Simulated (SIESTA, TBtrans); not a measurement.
# 5 atomic layers of ZnS(001), S-terminated, between Fe(100) leads (relaxed at zero bias, lead layers held): electron transport

A study of how the conductance of 5 atomic layers of ZnS(001), S-terminated, between Fe(100) leads (relaxed at zero bias, lead layers held) changes with the level of theory. The current runs along the third cell vector; the first and last atoms are layers of the leads.

Program: SIESTA 5.4.2 and TBtrans 5.4.2. Level of theory: PBE, numerical atomic orbitals (DZP), PseudoDojo norm-conserving files converted to PSML; other levels are named step by step, in the first sound run; inputs show where later runs differ. Results are calculated unless marked as measured.

### Step 1. The structure

The cell holds 39 atoms: 34 Fe, 3 S and 2 Zn. Its edges and angles: a = 4.002 Å, b = 4.002 Å, c = 30.728 Å, α = 90.0°, β = 90.0°, γ = 90.0°. Regions: left electrode layer, 12 atoms (12 Fe); scattering region, 15 atoms (10 Fe, 3 S and 2 Zn); right electrode layer, 12 atoms (12 Fe). The structure's axis is c.

### Step 2. Relaxing the channel

The cell was put together by a script, and a conductance hangs on how the channel binds, so the channel relaxes first, in a cell of fixed length. The input lists the atoms that are held; the electrode layers are among them, since they must match the electrode run.

Contents of RELAX.fdf:

```
SystemLabel RELAX
NumberOfAtoms 39
NumberOfSpecies 3
%block ChemicalSpeciesLabel
  1 26 Fe
  2 16 S
  3 30 Zn
%endblock ChemicalSpeciesLabel
LatticeConstant 1.0 Ang
%block LatticeVectors
  4.002224 0.000000 0.000000
  0.000000 4.002224 0.000000
  0.000000 0.000000 30.728048
%endblock LatticeVectors
AtomicCoordinatesFormat Ang
%block AtomicCoordinatesAndAtomicSpecies
  0.000000 0.000000 0.707500 1
  2.001112 2.001112 0.707500 1
  2.001112 0.000000 2.122500 1
  0.000000 2.001112 2.122500 1
  0.000000 0.000000 3.537500 1
  2.001112 2.001112 3.537500 1
  2.001112 0.000000 4.952500 1
  0.000000 2.001112 4.952500 1
  0.000000 0.000000 6.367500 1
  2.001112 2.001112 6.367500 1
  2.001112 0.000000 7.782500 1
  0.000000 2.001112 7.782500 1
  0.000000 0.000000 9.197500 1
  2.001112 2.001112 9.197500 1
  2.001112 0.000000 10.612500 1
  0.000000 2.001112 10.612500 1
  0.000000 0.000000 12.026024 2
  2.001112 0.000000 13.341274 3
  2.001112 2.001112 14.656524 2
  0.000000 2.001112 15.971774 3
  0.000000 0.000000 17.287024 2
  2.001112 0.000000 18.700548 1
  0.000000 2.001112 18.700548 1
  0.000000 0.000000 20.115548 1
  2.001112 2.001112 20.115548 1
  2.001112 0.000000 21.530548 1
  0.000000 2.001112 21.530548 1
  0.000000 0.000000 22.945548 1
  2.001112 2.001112 22.945548 1
  2.001112 0.000000 24.360548 1
  0.000000 2.001112 24.360548 1
  0.000000 0.000000 25.775548 1
  2.001112 2.001112 25.775548 1
  2.001112 0.000000 27.190548 1
  0.000000 2.001112 27.190548 1
  0.000000 0.000000 28.605548 1
  2.001112 2.001112 28.605548 1
  2.001112 0.000000 30.020548 1
  0.000000 2.001112 30.020548 1
%endblock AtomicCoordinatesAndAtomicSpecies
%block DM.InitSpin
  1 2.50
  2 2.50
  3 2.50
  4 2.50
  5 2.50
  6 2.50
  7 2.50
  8 2.50
  9 2.50
  10 2.50
  11 2.50
  12 2.50
  13 2.50
  14 2.50
  15 2.50
  16 2.50
  22 2.50
  23 2.50
  24 2.50
  25 2.50
  26 2.50
  27 2.50
  28 2.50
  29 2.50
  30 2.50
  31 2.50
  32 2.50
  33 2.50
  34 2.50
  35 2.50
  36 2.50
  37 2.50
  38 2.50
  39 2.50
%endblock DM.InitSpin
XC.Functional GGA
XC.Authors PBE
PAO.BasisSize DZP
PAO.EnergyShift 0.01 Ry
PAO.SplitNorm 0.15
Mesh.Cutoff 200 Ry
ElectronicTemperature 1200 K
Spin polarized
MaxSCFIterations 100
SCF.MustConverge false
SCF.DM.Tolerance 0.001
SCF.H.Tolerance 0.01 eV
SCF.Mixer.Method Pulay
SCF.Mixer.Weight 0.1
SCF.Mixer.History 8
WriteMullikenPop 1
%block kgrid.MonkhorstPack
  3 0 0 0.0
  0 3 0 0.0
  0 0 1 0.0
%endblock kgrid.MonkhorstPack
MD.TypeOfRun Broyden
MD.Steps 14
MD.MaxForceTol 0.1 eV/Ang
MD.MaxDispl 0.15 Ang
Geometry.Must.Converge false
WriteForces true
WriteMDXmol true
%block Geometry.Constraints
  atom [1 -- 12]
  atom [28 -- 39]
%endblock Geometry.Constraints
```

Started as:

```sh
> OMP_NUM_THREADS=1 mpirun -n 4 siesta RELAX.fdf > relax.out
```

The log of the run:

```text
[set-up: chosen lines alone; mixer, timer, moment and ruler lines and repeats of a warning are left out throughout]
                           *  WELCOME TO SIESTA  *
reinit: Reading from file RELAX.fdf
reinit: System Label: RELAX
Semicore shell(s) with  8 electrons included in the valence for Fe
Semicore shell(s) with  8 electrons included in the valence for Zn
%block PAO.Basis                 # Define Basis set
# WARNING: This information might be incomplete!
Fe                    5                    # Species label, number of l-shells
 n=3   0   1                         # n, l, Nzeta
   2.379
   1.000
 n=4   0   2                         # n, l, Nzeta
   6.575      4.796
   1.000      1.000
 n=3   1   1                         # n, l, Nzeta
   2.635
   1.000
 n=4   1   1                         # n, l, Nzeta
   6.575
   1.000
 n=3   2   2                         # n, l, Nzeta
   4.098      2.575
   1.000      1.000
S                     2                    # Species label, number of l-shells
 n=3   0   2                         # n, l, Nzeta
   4.449      3.085
   1.000      1.000
 n=3   1   2 P   1                   # n, l, Nzeta, Polarization, NzetaPol
   5.501      3.851
   1.000      1.000
Zn                    5                    # Species label, number of l-shells
 n=3   0   1                         # n, l, Nzeta
   2.063
   1.000
 n=4   0   2                         # n, l, Nzeta
   5.524      3.917
   1.000      1.000
 n=3   1   1                         # n, l, Nzeta
   2.281
   1.000
 n=4   1   1                         # n, l, Nzeta
   5.524
   1.000
 n=3   2   2                         # n, l, Nzeta
   3.525      2.132
   1.000      1.000
%endblock PAO.Basis
siesta: System type = bulk
initatomlists: Number of atoms, orbitals, and projectors:     39   723   702
redata: Spin configuration                          = collinear
redata: Mesh Cutoff                                 =   200.0000 Ry
redata: Max. number of SCF Iter                     =      100
Total number of electrons:   602.000000
siesta: k-grid: Number of k-points = 5
  [ 1 -- 12 ]
  [ 28 -- 39 ]
                        Begin Broyden opt. move =      0
Attempting to read DM from file... Failed...
InitMesh: MESH = 36 x 36 x 270 = 349920
InitMesh: Mesh cutoff (required, used) =   200.000   213.383 Ry
[...]
iscf     Eharris(eV)        E_KS(eV)     FreeEng(eV)     dDmax    Ef(eV) dHmax(eV)
   scf:    1  -110974.479314  -122498.394384  -122499.775770  0.856906 -1.568051593.640118
   scf:    2  1421578.076877   361023.131318   361022.871458104.478961  3.850834**********
   scf:    3   -48622.408026  -108142.477698  -108143.924874100.658200 -0.098740488.994898
   scf:    4   -83874.510279  -117884.168476  -117885.998962  3.543287 -1.335518698.531610
   scf:    5  -127344.721533  -126008.116086  -126009.761337  0.754499 -1.949683247.701667
   scf:    6  -127791.842094  -127918.423378  -127919.659672  1.057696 -2.534307107.047485
   scf:    7  -126751.005783  -127706.590037  -127707.882052  0.180629 -2.575159159.579258
   scf:    8  -127720.305210  -128030.678005  -128031.959568  0.451026 -2.930276 71.330954
   scf:    9  -127894.295275  -128088.130376  -128089.305315  0.268571 -3.121113 57.068665
   scf:   10  -127540.813729  -127966.718773  -127967.943836  0.240731 -3.380429 97.370737
   scf:   11  -128168.773904  -128191.875777  -128193.110325  0.211661 -3.445159  9.210729
   scf:   12  -128195.753459  -128196.846317  -128198.084020  0.076910 -3.718915  9.894924
[... 148 or more further cycles, with the geometry moves between them ...]
   scf:   15  -128201.215606  -128201.215688  -128202.370249  0.000193 -3.961429  0.035053
   scf:   16  -128201.215578  -128201.215654  -128202.370296  0.000209 -3.961417  0.019986
   scf:   17  -128201.215722  -128201.215690  -128202.370312  0.000201 -3.961461  0.018265
   scf:   18  -128201.215728  -128201.215712  -128202.370317  0.000067 -3.961476  0.019940
   scf:   19  -128201.215691  -128201.215703  -128202.370318  0.000063 -3.961472  0.017725
   scf:   20  -128201.215888  -128201.215796  -128202.370351  0.000517 -3.961581  0.015679
   scf:   21  -128201.215757  -128201.215779  -128202.370351  0.000065 -3.961567  0.017068
   scf:   22  -128201.215742  -128201.215766  -128202.370340  0.000095 -3.961560  0.022196
   scf:   23  -128201.215918  -128201.215849  -128202.370370  0.000440 -3.961657  0.011684
   scf:   24  -128201.215819  -128201.215838  -128202.370371  0.000087 -3.961643  0.010106
   scf:   25  -128201.215922  -128201.215881  -128202.370384  0.000254 -3.961698  0.012674
   scf:   26  -128201.215888  -128201.215886  -128202.370391  0.000211 -3.961732  0.009128
SCF Convergence by DM+H criterion
max |DM_out - DM_in|         :     0.0002108332
max |H_out - H_in|      (eV) :     0.0091282953
SCF cycle converged after 26 iterations
[...]
siesta: E_KS(eV) =          -128201.2159
[...]
Max    0.088555    constrained
[...]
[... cut ...]
[...]
outcoor: Relaxed atomic coordinates (Ang):
[...]
siesta: Final energy (eV):
siesta:  Band Struct. =  -21504.248218
siesta:       Kinetic =   58704.664941
siesta:       Hartree =  107137.461130
siesta:         Edftu =       0.000000
siesta:       Eso     =       0.000000
siesta:    Ext. field =       0.000000
siesta:         Exch. =  -16967.099519
siesta:         Corr. =    -979.586759
siesta:     Bulk bias =       0.000000
siesta:   Exch.-corr. =  -17946.686277
siesta:  Ion-electron = -276324.921661
siesta:       Ion-ion =     228.265982
siesta:       Ekinion =       0.000000
siesta: D3 dispersion =       0.000000
siesta:         Total = -128201.215886
siesta:         Fermi =      -3.961732
[...]
WARNING: BASIS_ENTHALPY and BASIS_HARRIS_ENTHALPY files are deprecated. They will be removed in future releases.
[...]
Job completed
Job completed
```

The job ended after 21 min (4 MPI ranks of Arm Neoverse V2, shared host; peak memory 1.1 GiB).

Step by step:

```
step  energy less that of the first step (eV)
   1                                   0.0000
   2                                  -0.0401
   3                                  -0.1202
   4                                  -0.1220
   5                                  -0.1307
   6                                  -0.1277
   7                                  -0.1287
   8                                  -0.1292
   9                                  -0.1354
```

The atoms that moved most (Å):

```
atom     dx     dy      dz  length
 S21  0.000  0.000   0.094   0.094
 S17  0.000  0.000  -0.093   0.093
Fe22  0.000  0.000  -0.073   0.073
Fe16  0.000  0.000   0.059   0.059
Zn20  0.000  0.000  -0.045   0.045
Zn18  0.000  0.000   0.036   0.036
Fe14  0.000  0.000  -0.011   0.011
Fe25  0.000  0.000   0.011   0.011
```

The relaxed structure:

```xyz
39
Lattice="4.0022 0.0000 0.0000 0.0000 4.0022 0.0000 0.0000 0.0000 30.7280" Properties=species:S:1:pos:R:3 pbc="T T T"
Fe    0.0000    0.0000    0.7075
Fe    2.0011    2.0011    0.7075
Fe    2.0011    0.0000    2.1225
Fe    0.0000    2.0011    2.1225
Fe    0.0000    0.0000    3.5375
Fe    2.0011    2.0011    3.5375
Fe    2.0011    0.0000    4.9525
Fe    0.0000    2.0011    4.9525
Fe    0.0000    0.0000    6.3675
Fe    2.0011    2.0011    6.3675
Fe    2.0011    0.0000    7.7825
Fe    0.0000    2.0011    7.7825
Fe    0.0000    0.0000    9.1872
Fe    2.0011    2.0011    9.1862
Fe    2.0011    0.0000   10.6093
Fe    0.0000    2.0011   10.6716
S     0.0000    0.0000   11.9328
Zn    2.0011    0.0000   13.3777
S     2.0011    2.0011   14.6559
Zn    0.0000    2.0011   15.9267
S     0.0000    0.0000   17.3806
Fe    2.0011    0.0000   18.6278
Fe    0.0000    2.0011   18.7105
Fe    0.0000    0.0000   20.1263
Fe    2.0011    2.0011   20.1267
Fe    2.0011    0.0000   21.5362
Fe    0.0000    2.0011   21.5407
Fe    0.0000    0.0000   22.9455
Fe    2.0011    2.0011   22.9455
Fe    2.0011    0.0000   24.3605
Fe    0.0000    2.0011   24.3605
Fe    0.0000    0.0000   25.7755
Fe    2.0011    2.0011   25.7755
Fe    2.0011    0.0000   27.1905
Fe    0.0000    2.0011   27.1905
Fe    0.0000    0.0000   28.6055
Fe    2.0011    2.0011   28.6055
Fe    2.0011    0.0000   30.0205
Fe    0.0000    2.0011   30.0205
```

Numbers from this step:

| Quantity | Value |
| --- | --- |
| free energy | -128202.3704 eV |
| Fermi energy | -3.962 eV |
| orbitals | 723 |
| largest force component on a free atom | 0.08855 eV/Å |
| geometry steps | 10 |

Mulliken moment by element, in μB:

```csv
element,atoms,mean,spread (r.m.s.),least,largest
Fe,34,2.29,0.12,2.21,2.63
S,3,0.03,0.02,0.00,0.05
Zn,2,-0.01,0.00,-0.01,-0.01
```

The atoms farthest from the mean of their element:

| atom | x, y, z (Å) | Mulliken moment (μB) |
| --- | --- | --- |
| Fe22 | 2.00, 0.00, 18.63 | 2.63 |
| Fe16 | 0.00, 2.00, 10.67 | 2.62 |
| Fe15 | 2.00, 0.00, 10.61 | 2.46 |
| Fe23 | 0.00, 2.00, 18.71 | 2.46 |
| Fe25 | 2.00, 2.00, 20.13 | 2.45 |
| Fe14 | 2.00, 2.00, 9.19 | 2.44 |
| Fe24 | 0.00, 0.00, 20.13 | 2.38 |
| Fe13 | 0.00, 0.00, 9.19 | 2.37 |

The path lists 9 of the run's 10 geometries; the energy of the last one is missing from the table. From the first geometry to the last the energy changes by -0.144 eV.

### Step 3. Bulk run of the lead

This step: PBE, numerical atomic orbitals (DZP), PseudoDojo norm-conserving files converted to PSML; periodic bulk run (SIESTA 5.4.2).

System of this step: principal layer of the lead. The cell holds 12 atoms: 12 Fe. Its edges and angles: a = 4.002 Å, b = 4.002 Å, c = 8.490 Å, α = 90.0°, β = 90.0°, γ = 90.0°. The structure's axis is c.

First the electrode alone: a periodic run of one principal layer, saved for the self-energies. Its Fermi level is the reference for all that follows.

Contents of ELEC.fdf:

```
SystemLabel ELEC
NumberOfAtoms 12
NumberOfSpecies 3
%block ChemicalSpeciesLabel
  1 26 Fe
  2 16 S
  3 30 Zn
%endblock ChemicalSpeciesLabel
LatticeConstant 1.0 Ang
%block LatticeVectors
  4.002224 0.000000 0.000000
  0.000000 4.002224 0.000000
  0.000000 0.000000 8.490000
%endblock LatticeVectors
AtomicCoordinatesFormat Ang
%block AtomicCoordinatesAndAtomicSpecies
  0.000000 0.000000 0.707500 1
  2.001112 2.001112 0.707500 1
  2.001112 0.000000 2.122500 1
  0.000000 2.001112 2.122500 1
  0.000000 0.000000 3.537500 1
  2.001112 2.001112 3.537500 1
  2.001112 0.000000 4.952500 1
  0.000000 2.001112 4.952500 1
  0.000000 0.000000 6.367500 1
  2.001112 2.001112 6.367500 1
  2.001112 0.000000 7.782500 1
  0.000000 2.001112 7.782500 1
%endblock AtomicCoordinatesAndAtomicSpecies
%block DM.InitSpin
  1 2.50
  2 2.50
  3 2.50
  4 2.50
  5 2.50
  6 2.50
  7 2.50
  8 2.50
  9 2.50
  10 2.50
  11 2.50
  12 2.50
%endblock DM.InitSpin
XC.Functional GGA
XC.Authors PBE
PAO.BasisSize DZP
PAO.EnergyShift 0.01 Ry
PAO.SplitNorm 0.15
Mesh.Cutoff 300 Ry
ElectronicTemperature 300 K
Spin polarized
MaxSCFIterations 200
SCF.MustConverge true
SCF.DM.Tolerance 0.0001
SCF.H.Tolerance 0.001 eV
SCF.Mixer.Method Pulay
SCF.Mixer.Weight 0.05
SCF.Mixer.History 10
WriteMullikenPop 1
%block kgrid.MonkhorstPack
  6 0 0 0.0
  0 6 0 0.0
  0 0 12 0.0
%endblock kgrid.MonkhorstPack
Diag.ParallelOverK true
TS.HS.Save true
TS.DE.Save true
```

Started as:

```sh
> OMP_NUM_THREADS=1 mpirun -n 4 siesta ELEC.fdf > periodic.lead.out
```

The log of the run:

```text
[set-up: chosen lines alone; mixer, timer, moment and ruler lines and repeats of a warning are left out throughout]
                           *  WELCOME TO SIESTA  *
reinit: Reading from file ELEC.fdf
reinit: System Label: ELEC
Semicore shell(s) with  8 electrons included in the valence for Fe
Semicore shell(s) with  8 electrons included in the valence for Zn
%block PAO.Basis                 # Define Basis set
# WARNING: This information might be incomplete!
Fe                    5                    # Species label, number of l-shells
 n=3   0   1                         # n, l, Nzeta
   2.379
   1.000
 n=4   0   2                         # n, l, Nzeta
   6.575      4.796
   1.000      1.000
 n=3   1   1                         # n, l, Nzeta
   2.635
   1.000
 n=4   1   1                         # n, l, Nzeta
   6.575
   1.000
 n=3   2   2                         # n, l, Nzeta
   4.098      2.575
   1.000      1.000
S                     2                    # Species label, number of l-shells
 n=3   0   2                         # n, l, Nzeta
   4.449      3.085
   1.000      1.000
 n=3   1   2 P   1                   # n, l, Nzeta, Polarization, NzetaPol
   5.501      3.851
   1.000      1.000
Zn                    5                    # Species label, number of l-shells
 n=3   0   1                         # n, l, Nzeta
   2.063
   1.000
 n=4   0   2                         # n, l, Nzeta
   5.524      3.917
   1.000      1.000
 n=3   1   1                         # n, l, Nzeta
   2.281
   1.000
 n=4   1   1                         # n, l, Nzeta
   5.524
   1.000
 n=3   2   2                         # n, l, Nzeta
   3.525      2.132
   1.000      1.000
%endblock PAO.Basis
siesta: System type = bulk
initatomlists: Number of atoms, orbitals, and projectors:     12   228   216
redata: Spin configuration                          = collinear
redata: Mesh Cutoff                                 =   300.0000 Ry
redata: Max. number of SCF Iter                     =      200
Total number of electrons:   192.000000
siesta: k-grid: Number of k-points = 240
Attempting to read DM from file... Failed...
InitMesh: MESH = 48 x 48 x 90 = 207360
InitMesh: Mesh cutoff (required, used) =   300.000   310.579 Ry
[...]
iscf     Eharris(eV)        E_KS(eV)     FreeEng(eV)     dDmax    Ef(eV) dHmax(eV)
   scf:    1   -40762.544081   -40880.024378   -40880.044632  0.476483 -2.216763 11.382260
   scf:    2   -40898.019531   -40889.247232   -40889.270209  0.043754 -2.578233  9.795123
   scf:    3   -40921.510044   -40915.604597   -40915.634112  0.238028 -4.828814  0.719027
   scf:    4   -40915.301884   -40915.642905   -40915.673283  0.023553 -4.565821  0.839085
   scf:    5   -40916.151918   -40915.890375   -40915.919462  0.038022 -4.657958  0.258410
   scf:    6   -40915.930461   -40915.914715   -40915.943966  0.004598 -4.704179  0.086423
   scf:    7   -40915.912724   -40915.917021   -40915.946484  0.008987 -4.748558  0.094943
   scf:    8   -40915.920448   -40915.919675   -40915.948928  0.001899 -4.727437  0.006093
   scf:    9   -40915.919744   -40915.919717   -40915.948949  0.000374 -4.728398  0.003354
   scf:   10   -40915.919711   -40915.919714   -40915.948948  0.000023 -4.728473  0.003535
   scf:   11   -40915.919717   -40915.919715   -40915.948949  0.000012 -4.728468  0.003492
   scf:   12   -40915.919753   -40915.919735   -40915.948951  0.000126 -4.727093  0.000810
mix: Pulay -- inversion failed, > SVD [rank/size] 7 / 9
   scf:   13   -40915.919733   -40915.919734   -40915.948951  0.000009 -4.727110  0.000733
SCF Convergence by DM+H criterion
max |DM_out - DM_in|         :     0.0000090428
max |H_out - H_in|      (eV) :     0.0007326963
SCF cycle converged after 13 iterations
[...]
siesta: E_KS(eV) =           -40915.9197
[...]
Max    0.000000    constrained
[...]
siesta: Final energy (eV):
siesta:  Band Struct. =   -6998.887456
siesta:       Kinetic =   18810.430183
siesta:       Hartree =    9997.167216
siesta:         Edftu =       0.000000
siesta:       Eso     =       0.000000
siesta:    Ext. field =       0.000000
siesta:         Exch. =   -5493.551747
siesta:         Corr. =    -315.207046
siesta:     Bulk bias =       0.000000
siesta:   Exch.-corr. =   -5808.758793
siesta:  Ion-electron =  -39971.668689
siesta:       Ion-ion =  -23943.089651
siesta:       Ekinion =       0.000000
siesta: D3 dispersion =       0.000000
siesta:         Total =  -40915.919734
siesta:         Fermi =      -4.727110
[...]
WARNING: BASIS_ENTHALPY and BASIS_HARRIS_ENTHALPY files are deprecated. They will be removed in future releases.
[...]
Mulliken Atomic Populations:
Atom #   charge [q] valence [e]      Sz [e]  Species
     1     0.000000   16.000000    2.223468  Fe
     2     0.000000   16.000000    2.223468  Fe
     3     0.000000   16.000000    2.223468  Fe
     4    -0.000000   16.000000    2.223468  Fe
     5     0.000000   16.000000    2.223468  Fe
     6    -0.000000   16.000000    2.223468  Fe
     7     0.000000   16.000000    2.223468  Fe
     8    -0.000000   16.000000    2.223468  Fe
     9     0.000000   16.000000    2.223468  Fe
    10    -0.000000   16.000000    2.223468  Fe
    11    -0.000000   16.000000    2.223468  Fe
    12    -0.000000   16.000000    2.223468  Fe
-------------------------------------------
 Total    -0.000000               26.681613
[...]
Job completed
Job completed
```

Run time: 81 s. Hardware: 4 MPI ranks; peak memory 0.95 GiB.

Numbers from this step:

```yaml
free_energy: -40915.9490 eV
fermi_energy: -4.727 eV
orbitals: 228
largest_coupling_past_the_next_principal_layer: 0 eV
```

Mulliken moment by atom:

```
atom  Mulliken moment (μB)
 Fe1                  2.22
 Fe2                  2.22
 Fe3                  2.22
 Fe4                  2.22
 Fe5                  2.22
 Fe6                  2.22
 Fe7                  2.22
 Fe8                  2.22
 Fe9                  2.22
Fe10                  2.22
Fe11                  2.22
Fe12                  2.22
```

SIESTA lists orbital radii in bohr. The longest on the lead's atoms, 6.58 bohr, is 3.48 Å, so two such orbitals overlap up to 6.96 Å; the nearest atoms of layers two apart are 10.11 Å apart. The projectors of the pseudopotentials let the Hamiltonian reach a little farther than the overlap.

A principal layer may touch only the next one. The stored Hamiltonian has no element past the next layer.

(Continued in part 2 of 4.)

[Logs are printed without paths, hosts, clocks, repeated set-up lines and the standing remarks that a program may print on its own settings, such as how far it seeks lower states.]

[Hosts, paths, dates, database ids (printed as entryN), source tags and the programs' standing remarks are cut or masked in the printed files.]

[The hand estimate by Mott's formula is printed only where it lies within 25 % of the full integral.]
